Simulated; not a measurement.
## How settings change the result for (7,7) carbon nanotube (84 atoms)

One fixed geometry of (7,7) carbon nanotube (84 atoms) is solved on a ladder of settings. A setting counts as converged where the r.m.s. difference of forces stays under 1 % of the r.m.s. force.

Program: an electronic-structure code. Level of theory: Kohn-Sham DFT, PBE+D3(BJ), PAW (set soft_2), plane waves. Results are calculated unless marked as measured.

In doubt: Bader basins on short bonds can need a finer grid (step 2), which bears on Bader charges.

## (1) The starting structure

The cell holds 84 atoms: 84 C. Its edges and angles: a = 18.388 Å, b = 18.467 Å, c = 7.281 Å, α = 90.0°, β = 90.0°, γ = 90.0°. It derives from C (graphene). Graphene sheet (a = 2.46 Å) rolled into a (7,7) tube of diameter 9.49 Å, 3 periods, 9 Å of vacuum; minimised with a classical potential (one cell length free). Vacuum lies along a and b. The structure repeats along c.

## (2) Plane-wave single point

The first run fixes the reference, at a cutoff of 420 eV.

input.yaml reads:

```yaml
crystal:
  lattice:
    - [18.38784, 0.0, 0.0]
    - [0.0, 18.46734, 0.0]
    - [0.0, 0.0, 7.28146]
  atoms:
    - { symbol: C, position: [0.75258, 0.53794, 0.17343] }
    - { symbol: C, position: [0.7441, 0.57493, 0.00677] }
    - { symbol: C, position: [0.71102, 0.64328, 0.00677] }
    - { symbol: C, position: [0.68726, 0.67295, 0.17343] }
    - { symbol: C, position: [0.62768, 0.72025, 0.17343] }
    - { symbol: C, position: [0.59334, 0.73671, 0.00677] }
    - { symbol: C, position: [0.51905, 0.7536, 0.00677] }
    - { symbol: C, position: [0.48095, 0.7536, 0.17343] }
    - { symbol: C, position: [0.40666, 0.73671, 0.17343] }
    - { symbol: C, position: [0.37232, 0.72025, 0.00677] }
    - { symbol: C, position: [0.31274, 0.67295, 0.00677] }
    - { symbol: C, position: [0.28898, 0.64328, 0.17343] }
    - { symbol: C, position: [0.2559, 0.57493, 0.17343] }
    - { symbol: C, position: [0.24742, 0.53794, 0.3401] }
    - { symbol: C, position: [0.24742, 0.46206, 0.00677] }
    - { symbol: C, position: [0.2559, 0.42507, 0.17343] }
    - { symbol: C, position: [0.28898, 0.35672, 0.17343] }
    - { symbol: C, position: [0.31274, 0.32705, 0.00677] }
    - { symbol: C, position: [0.37232, 0.27975, 0.3401] }
    - { symbol: C, position: [0.40666, 0.26329, 0.17343] }
    - { symbol: C, position: [0.48095, 0.2464, 0.17343] }
    - { symbol: C, position: [0.51905, 0.2464, 0.00677] }
    - { symbol: C, position: [0.59334, 0.26329, 0.3401] }
    - { symbol: C, position: [0.62768, 0.27975, 0.17343] }
    - { symbol: C, position: [0.68726, 0.32705, 0.17343] }
    - { symbol: C, position: [0.71102, 0.35672, 0.00677] }
    - { symbol: C, position: [0.7441, 0.42507, 0.3401] }
    - { symbol: C, position: [0.75258, 0.46206, 0.17343] }
    - { symbol: C, position: [0.75258, 0.53794, 0.50677] }
    - { symbol: C, position: [0.7441, 0.57493, 0.3401] }
    - { symbol: C, position: [0.71102, 0.64328, 0.3401] }
    - { symbol: C, position: [0.68726, 0.67295, 0.50677] }
    - { symbol: C, position: [0.62768, 0.72025, 0.50677] }
    - { symbol: C, position: [0.59334, 0.73671, 0.3401] }
    - { symbol: C, position: [0.51905, 0.7536, 0.3401] }
    - { symbol: C, position: [0.48095, 0.7536, 0.50677] }
    - { symbol: C, position: [0.40666, 0.73671, 0.50677] }
    - { symbol: C, position: [0.37232, 0.72025, 0.3401] }
    - { symbol: C, position: [0.31274, 0.67295, 0.3401] }
    - { symbol: C, position: [0.28898, 0.64328, 0.50677] }
    - { symbol: C, position: [0.2559, 0.57493, 0.50677] }
    - { symbol: C, position: [0.24742, 0.53794, 0.67343] }
    - { symbol: C, position: [0.24742, 0.46206, 0.3401] }
    - { symbol: C, position: [0.2559, 0.42507, 0.50677] }
    - { symbol: C, position: [0.28898, 0.35672, 0.50677] }
    - { symbol: C, position: [0.31274, 0.32705, 0.3401] }
    - { symbol: C, position: [0.37232, 0.27975, 0.67343] }
    - { symbol: C, position: [0.40666, 0.26329, 0.50677] }
    - { symbol: C, position: [0.48095, 0.2464, 0.50677] }
    - { symbol: C, position: [0.51905, 0.2464, 0.3401] }
    - { symbol: C, position: [0.59334, 0.26329, 0.67343] }
    - { symbol: C, position: [0.62768, 0.27975, 0.50677] }
    - { symbol: C, position: [0.68726, 0.32705, 0.50677] }
    - { symbol: C, position: [0.71102, 0.35672, 0.3401] }
    - { symbol: C, position: [0.7441, 0.42507, 0.67343] }
    - { symbol: C, position: [0.75258, 0.46206, 0.50677] }
    - { symbol: C, position: [0.75258, 0.53794, 0.8401] }
    - { symbol: C, position: [0.7441, 0.57493, 0.67343] }
    - { symbol: C, position: [0.71102, 0.64328, 0.67343] }
    - { symbol: C, position: [0.68726, 0.67295, 0.8401] }
    - { symbol: C, position: [0.62768, 0.72025, 0.8401] }
    - { symbol: C, position: [0.59334, 0.73671, 0.67343] }
    - { symbol: C, position: [0.51905, 0.7536, 0.67343] }
    - { symbol: C, position: [0.48095, 0.7536, 0.8401] }
    - { symbol: C, position: [0.40666, 0.73671, 0.8401] }
    - { symbol: C, position: [0.37232, 0.72025, 0.67343] }
    - { symbol: C, position: [0.31274, 0.67295, 0.67343] }
    - { symbol: C, position: [0.28898, 0.64328, 0.8401] }
    - { symbol: C, position: [0.2559, 0.57493, 0.8401] }
    - { symbol: C, position: [0.24742, 0.53794, 0.00677] }
    - { symbol: C, position: [0.24742, 0.46206, 0.67343] }
    - { symbol: C, position: [0.2559, 0.42507, 0.8401] }
    - { symbol: C, position: [0.28898, 0.35672, 0.8401] }
    - { symbol: C, position: [0.31274, 0.32705, 0.67343] }
    - { symbol: C, position: [0.37232, 0.27975, 0.00677] }
    - { symbol: C, position: [0.40666, 0.26329, 0.8401] }
    - { symbol: C, position: [0.48095, 0.2464, 0.8401] }
    - { symbol: C, position: [0.51905, 0.2464, 0.67343] }
    - { symbol: C, position: [0.59334, 0.26329, 0.00677] }
    - { symbol: C, position: [0.62768, 0.27975, 0.8401] }
    - { symbol: C, position: [0.68726, 0.32705, 0.8401] }
    - { symbol: C, position: [0.71102, 0.35672, 0.67343] }
    - { symbol: C, position: [0.7441, 0.42507, 0.00677] }
    - { symbol: C, position: [0.75258, 0.46206, 0.8401] }
kpoints:
  mp_grid: { grid: [1, 1, 2] }
hamiltonian:
  xc: pbe
  dispersion: d3bj
scf:
  occupations: { method: gaussian, width: 0.025 }
output:
  forces: true
  populations: true
  dos:
    method: { smearing: { sigma: 0.15 } }
    de: 0.1
    projected: { site_lists: { C: [C] } }
  eigenvalues: true
  bader: true
  write_density: true
  write_potential: true
  volumetric_format: npy
  elf: true
```

The run is started by

```sh
$ dft run input.yaml --threads 4 --pin off --max-ram 8192MiB --backend cpu --events-out ev --progress --plain --runs-dir out
```

Numbers of over 12 decimals in the logs are rounded to 6 here.

The program printed:

```text
Warning: the atoms were moved onto the symmetric positions of the space group found under crystal.symmetry.tolerance 1.0e-5 (fractional; no operation is sought that the atoms, as they stand in a round, miss by more than twice it, and no atom is moved by as much as it), and the run uses the moved positions. [...]
Engine: dft, aarch64-unknown-linux-gnu
Pseudopotentials: kind: paw
Pseudopotential: C, paw, valence charge 4, recommended cutoff 420 eV (normal), C.paw
Functional definition: PBE
  parameter kappa = 0.804
  parameter beta = 0.066725
  exchange = pbe_x(kappa = kappa, mu = beta*pi^2/3)
  correlation = pbe_c(beta = beta)
Crystal: 84 atoms, lattice volume = 2472.598 Å³
Basis set: ecut = 420 eV, 48293 PW (Γ), exchange–correlation on 250×250×100 points (8 copies of the dense FFT grid, shifted against one another)
Bands: 252, of which v1, the nominal top of the filled ones, is band 168 counted from 1 (167 counted from 0)
Symmetry: 24 space group operations
Space group: Pmma (ITA 51), of the structure as read, at distance tolerance 1.4e-4 Å
k-points: 2
Non-local potential: C, projectors of the file, l = 0: 2, l = 1: 2, l = 2: 1
PAW form: soft (Blöchl's): semilocal exchange-correlation on the pseudo side does not see the compensation charge
PAW one-centre angular grid: C, 110 points (default); XC on 64 Gauss nodes
Initial density: superposition of atomic densities (neutral atoms: chi_scale 0, normalization atom), corrected by the library's trained network
Initial wavefunctions: pseudopotential atomic-orbital guess
Functional: x = pbe(κ = 0.804, μ = 0.219515), c = pbe(β = 0.066725)
SCF iter   1: F=—  HF=-21077.182201 eV  |F-HF|=—  |Δ(HF+E_count)|=         —  Δρ=2.71e-3  dr2=2.94e-1  ethr=1.77e-3  ⟨swp⟩=9.5  Hψ=2895  notcnv=0  defer=98
preconditioner: auto → Resta (q_TF=auto, 1.956 Å⁻¹)  ε∞=1.9  [insulator: Δε(μ)=0.243 eV  Ē_g=14.434 eV  σ=0.025 eV  W_gap=1.00  n_scr=320 (ndim 8)  ℏωp=13.7 eV  f_vac=0.669  D(μ)=0.00/eV (n_scr^D=0)  ε∞_Penn≈1.9  vacuum switching on, ρ_ref=1.5e-2 e/Å³]
SCF iter   2: F=—  HF=-21077.175118 eV  |F-HF|=—  |Δ(HF+E_count)|=   7.08e-3  Δρ=1.14e-3  dr2=2.28e-2  ethr=8.76e-5  ⟨swp⟩=2.0  Hψ=827  notcnv=0  defer=156
SCF iter   3: F=—  HF=-21077.180568 eV  |F-HF|=—  |Δ(HF+E_count)|=   5.45e-3  Δρ=5.11e-4  dr2=4.38e-3  ethr=6.80e-6  ⟨swp⟩=3.0  Hψ=689  notcnv=0  defer=156
SCF iter   4: F=—  HF=-21077.190830 eV  |F-HF|=—  |Δ(HF+E_count)|=   1.03e-2  Δρ=3.59e-5  dr2=4.98e-5  ethr=1.30e-6  ⟨swp⟩=2.0  Hψ=513  notcnv=0  defer=156
SCF iter   5: F=—  HF=-21077.189753 eV  |F-HF|=—  |Δ(HF+E_count)|=   1.08e-3  Δρ=3.85e-5  dr2=2.78e-4  ethr=1.48e-8  ⟨swp⟩=3.0  Hψ=739  notcnv=0  defer=156
SCF iter   6: F=—  HF=-21077.189715 eV  |F-HF|=—  |Δ(HF+E_count)|=   3.79e-5  Δρ=5.94e-6  dr2=2.29e-6  ethr=1.48e-8  ⟨swp⟩=2.5  Hψ=564  notcnv=0  defer=156
SCF iter   7: F=—  HF=-21077.189716 eV  |F-HF|=—  |Δ(HF+E_count)|=   1.31e-6  Δρ=3.06e-6  dr2=6.03e-7  ethr=6.81e-10  ⟨swp⟩=2.0  Hψ=616  notcnv=0  defer=156
SCF iter   8: F=-21077.189716 eV  HF=-21077.189716 eV  |F-HF|=6.26e-9  |Δ(HF+E_count)|=   7.30e-8  Δρ=7.20e-7  dr2=1.89e-8  ethr=2.98e-11  ⟨swp⟩=32.0  Hψ=6188  notcnv=0
SCF 1 converged in 8 iterations: F = -21077.189716 eV  dr2 = 1.89e-8
  greatest PAW one-centre occupation: 0.683 electrons in one spin orbital (limit 2), on the C atom at site 77 (counted from 0), in its partial waves of l = 0
WARN: The output density's exchange-correlation potential varies sharply where the density is thin. Do not read a vacuum level from v_tot or v_xc, or from such a field of the output density. On a cell that repeats whose density bears no net charge and no dipole along the vacuum's axis use v_es (v_loc + v_h of the components); [...]
SCF converged after 8 iterations
Free energy (F): -21077.189716 eV
Harris-Foulkes:  -21077.189716 eV  (|F-HF|=6.26e-9)
Internal energy: -21077.189716 eV  (E = F + TS)
E sigma→0 (E₀):  -21077.189716 eV
Fermi energy:    -0.755659 eV
--- Per-component energies (eV) ---
  E_band       = -3415.648831
  E_kinetic    = 7755.252799
  E_local      = -100091.494146  (includes V_loc(G=0)·N_el)
  E_nonlocal   = 2323.860713
  E_hartree    = 46105.661296
  E_xc         = -4060.697585
  E_vxc        = -5028.840506  (∫ρ·V_xc dr)
  E_paw        = -8356.576122  (= ΣΔE_a)
  E_vpaw       = -585.733928  (= ΣTr[D̂ρ^β])
  E_aug_tail   = 0.000736  (compensation charges beyond the density's cutoff)
  E_ewald      = 35254.501068
  E_disp       = -7.698473  (pairwise vdW)
  E_smearing   = -0.000000  (= −TS)
  E_closure    = 0.000000  (closes the sum)
  Σ components = -21077.189716   (vs F -21077.189716, Δ=0.00e0)
--- Forces (eV/Å), atoms counted from 1 ---
  atom   1  C      0.30713686    -0.31029627     0.00000000
  atom   2  C      0.14176985     0.40670576     0.00000000
  atom   3  C      0.40749542    -0.13716699    -0.00000000
  atom   4  C     -0.04637218     0.42504290     0.00000000
  atom   5  C      0.42469156     0.05034795     0.00000000
  atom   6  C     -0.22521526     0.36615112    -0.00000000
  atom   7  C      0.37078805     0.22963187     0.00000000
  atom   8  C     -0.37078805     0.22963187     0.00000000
  atom   9  C      0.22521526     0.36615112     0.00000000
  atom  10  C     -0.42469156     0.05034795     0.00000000
  atom  11  C      0.04637218     0.42504290     0.00000000
  atom  12  C     -0.40749542    -0.13716699    -0.00000000
  atom  13  C     -0.14176985     0.40670576     0.00000000
  atom  14  C     -0.30713686    -0.31029627     0.00000000
[...]
atom  83  C      0.14176985    -0.40670576     0.00000000
  atom  84  C      0.30713686     0.31029627     0.00000000
  max |Σ_I F_I| component: 1.28e-15 eV/Å
--- Band table (eV) ---
  k-point 0: bands = ["-20.8589", "-20.7264", "-20.7263", "-20.3318", [... 236 levels ...], "6.1943", "6.3024", "6.3372", "6.4101", "6.4136", "6.4158", "6.4158", "6.5476", "6.6535", "6.7257", "6.7736", "6.7747"]
  k-point 1: bands = ["-20.3527", "-20.3527", "-20.2211", "-20.2211", [... 236 levels ...], "6.2813", "6.2813", "6.2823", "6.2823", "6.3688", "6.3688", "6.5995", "6.5995", "6.6002", "6.6002", "6.6040", "6.6040"]
--- Löwdin populations: 84 sites ---
  site symbol       q [e]
     0      C      3.9565
     1      C      3.9565
     2      C      3.9565
[...]
83      C      3.9565
  spilling = 0.010872 (of n_electrons = 336.000000)
--- Bader charges: 84 sites ---
  site symbol  charge [e]  shift [e]
     0      C     -0.0001     0.0000
     1      C      0.0000     0.0000
     2      C     -0.0001     0.0000
[...]
83      C      0.0001     0.0000
  estimated error of the sums over rays = 2.1e-4 e
```

Run time: 4.6 min. Hardware: 4 threads of Arm Neoverse V2, shared host; peak memory 5.9 GiB; 18 min of CPU time.

The column dr2 measures how far the density is from self-consistency, as an energy; F and HF (Harris–Foulkes) agree once it is small.

The program notes that positions were snapped to a detected symmetry and the exchange-correlation potential is rough where the density is thin.

The run gave:

| Property | Result |
| --- | --- |
| free energy | -21077.1897 eV |
| free energy per atom | -250.9189 eV/atom |
| SCF cycles | 8 |
| r.m.s. force component | 0.249 eV/Å |
| longest force | 0.4366 eV/Å |
| Fermi energy | -0.7557 eV |
| spilling of the projection | 0.01087 |

The r.m.s. force component of 0.25 eV/Å sets the scale for the differences below.

## (3) Cutoff 350 eV

A lower cutoff means fewer plane waves; the question is what that does to the forces. It goes from 420 to 350 eV.

input.yaml, the sections that differ from step 2:

```yaml
output:
  forces: true
  populations: true
  dos:
    method: { smearing: { sigma: 0.08 } }
    de: 0.1
    projected: { site_lists: { C: [C] } }
  eigenvalues: true
basis:
  ecutwfc: "350 eV"
# crystal, kpoints, hamiltonian, scf: as in step 2
```

The program printed:

```text
[...]
Warning: basis.ecutwfc = 350 eV is below the records' recommended 420 eV, and the density's cutoff is lower with it unless basis.ecutrho_ratio is high enough to keep the records' density cutoff: compare with a run at a higher cutoff
[...]
Crystal: 84 atoms, lattice volume = 2472.598 Å³
Basis set: ecut = 350 eV, 36747 PW (Γ), exchange–correlation on 240×240×90 points (8 copies of the dense FFT grid, shifted against one another)
Bands: 252, of which v1, the nominal top of the filled ones, is band 168 counted from 1 (167 counted from 0)
Symmetry: 24 space group operations
[...]
k-points: 2
[...]
SCF iter   1: F=—  HF=-21074.950867 eV  |F-HF|=—  |Δ(HF+E_count)|=         —  Δρ=3.19e-3  dr2=3.06e-1  ethr=1.77e-3  ⟨swp⟩=10.0  Hψ=3047  notcnv=0  defer=98
[...]
SCF iter   7: F=—  HF=-21074.973818 eV  |F-HF|=—  |Δ(HF+E_count)|=   4.22e-7  Δρ=1.71e-6  dr2=1.81e-7  ethr=2.54e-9  ⟨swp⟩=2.0  Hψ=481  notcnv=0  defer=156
SCF iter   8: F=-21074.973818 eV  HF=-21074.973818 eV  |F-HF|=2.03e-8  |Δ(HF+E_count)|=   8.52e-9  Δρ=8.71e-7  dr2=2.85e-8  ethr=2.98e-11  ⟨swp⟩=28.0  Hψ=4575  notcnv=0
SCF 1 converged in 8 iterations: F = -21074.973818 eV  dr2 = 2.85e-8
[...]
SCF converged after 8 iterations
Free energy (F): -21074.973818 eV
[...]
Internal energy: -21074.973818 eV  (E = F + TS)
E sigma→0 (E₀):  -21074.973818 eV
Fermi energy:    -0.753505 eV
[...]
Σ components = -21074.973818   (vs F -21074.973818, Δ=0.00e0)
--- Forces (eV/Å), atoms counted from 1 ---
  atom   1  C      0.31074544    -0.31019060     0.00000000
  atom   2  C      0.14358514     0.40898020     0.00000000
  atom   3  C      0.41129257    -0.13677644     0.00000000
  atom   4  C     -0.04468448     0.42679553     0.00000000
[...]
atom  84  C      0.31074544     0.31019060    -0.00000000
  max |Σ_I F_I| component: 1.17e-15 eV/Å
--- Band table (eV) ---
[...]
--- Löwdin populations: 84 sites ---
  site symbol       q [e]
     0      C      3.9564
     1      C      3.9564
     2      C      3.9564
[...]
83      C      3.9564
  spilling = 0.010907 (of n_electrons = 336.000000)
```

Elapsed: 33 s, on 4 threads; peak memory 4.6 GiB.

The program notes that the cutoff lies under the one recommended for these potentials.

Forces differ from the reference by 1.9 meV/Å r.m.s., 0.77 % of their size, within a tolerance of 1 %; the energy by +26 meV/atom.

## (4) Cutoff 250 eV

The basis is cut, and this run measures the price in accuracy. It goes from 420 to 250 eV.

input.yaml: that of step 3 with these lines changed.

```diff
@@ -18,3 +18,3 @@
   dos:
-    method: { smearing: { sigma: 0.08 } }
+    method: { smearing: { sigma: 0.15 } }
     de: 0.1
@@ -23,2 +23,2 @@
 basis:
-  ecutwfc: "350 eV"
+  ecutwfc: "250 eV"
```

The program printed:

```text
[...]
Crystal: 84 atoms, lattice volume = 2472.598 Å³
Basis set: ecut = 250 eV, 22247 PW (Γ), exchange–correlation on 192×192×80 points (8 copies of the dense FFT grid, shifted against one another)
Bands: 252, of which v1, the nominal top of the filled ones, is band 168 counted from 1 (167 counted from 0)
Symmetry: 24 space group operations
[...]
k-points: 2
[...]
SCF iter   1: F=—  HF=-21031.919226 eV  |F-HF|=—  |Δ(HF+E_count)|=         —  Δρ=1.43e-2  dr2=1.67e0  ethr=1.77e-3  ⟨swp⟩=12.0  Hψ=3415  notcnv=0  defer=81
[...]
SCF iter   8: F=-21031.922116 eV  HF=-21031.922116 eV  |F-HF|=1.20e-8  |Δ(HF+E_count)|=   1.20e-8  Δρ=7.11e-7  dr2=1.79e-8  ethr=2.98e-11  ⟨swp⟩=27.5  Hψ=4297  notcnv=0
SCF 1 converged in 8 iterations: F = -21031.922116 eV  dr2 = 1.79e-8
[...]
SCF converged after 8 iterations
Free energy (F): -21031.922116 eV
[...]
Internal energy: -21031.922116 eV  (E = F + TS)
E sigma→0 (E₀):  -21031.922116 eV
Fermi energy:    -0.723981 eV
[...]
--- Forces (eV/Å), atoms counted from 1 ---
  atom   1  C      0.48513044    -0.28280757    -0.00000000
  atom   2  C      0.33135506     0.46537601     0.00000000
  atom   3  C      0.57046300    -0.03134077     0.00000000
  atom   4  C      0.06364595     0.56147420     0.00000000
  atom   5  C      0.53709770     0.18704456     0.00000000
  atom   6  C     -0.16594985     0.54978780     0.00000000
  atom   7  C      0.40158882     0.41846958     0.00000000
  atom   8  C     -0.40158882     0.41846958     0.00000000
  atom   9  C      0.16594985     0.54978780     0.00000000
  atom  10  C     -0.53709770     0.18704456     0.00000000
  atom  11  C     -0.06364595     0.56147420    -0.00000000
  atom  12  C     -0.57046300    -0.03134077     0.00000000
  atom  13  C     -0.33135506     0.46537601     0.00000000
  atom  14  C     -0.48513044    -0.28280757    -0.00000000
[...]
atom  83  C      0.33135506    -0.46537601     0.00000000
  atom  84  C      0.48513044     0.28280757    -0.00000000
  max |Σ_I F_I| component: 1.11e-15 eV/Å
--- Band table (eV) ---
[...]
--- Löwdin populations: 84 sites ---
  site symbol       q [e]
     0      C      3.9557
     1      C      3.9557
     2      C      3.9557
[...]
83      C      3.9557
  spilling = 0.011072 (of n_electrons = 336.000000)
```

The job ended after 20 s (4 threads; peak memory 2.9 GiB; 79 s of CPU time).

Forces differ from the reference by 108 meV/Å r.m.s., 43 % of their size, far over a tolerance of 1 %; the energy by +539 meV/atom. The setting is coarser than the default on purpose.

(Continued in part 2 of 2.)

[Logs are printed without paths, hosts, clocks, repeated set-up lines and the standing remarks that a program may print on its own settings, such as how far it seeks lower states.]

[Hosts, paths, dates, database ids (printed as entryN), source tags and the programs' standing remarks are cut or masked in the printed files.]
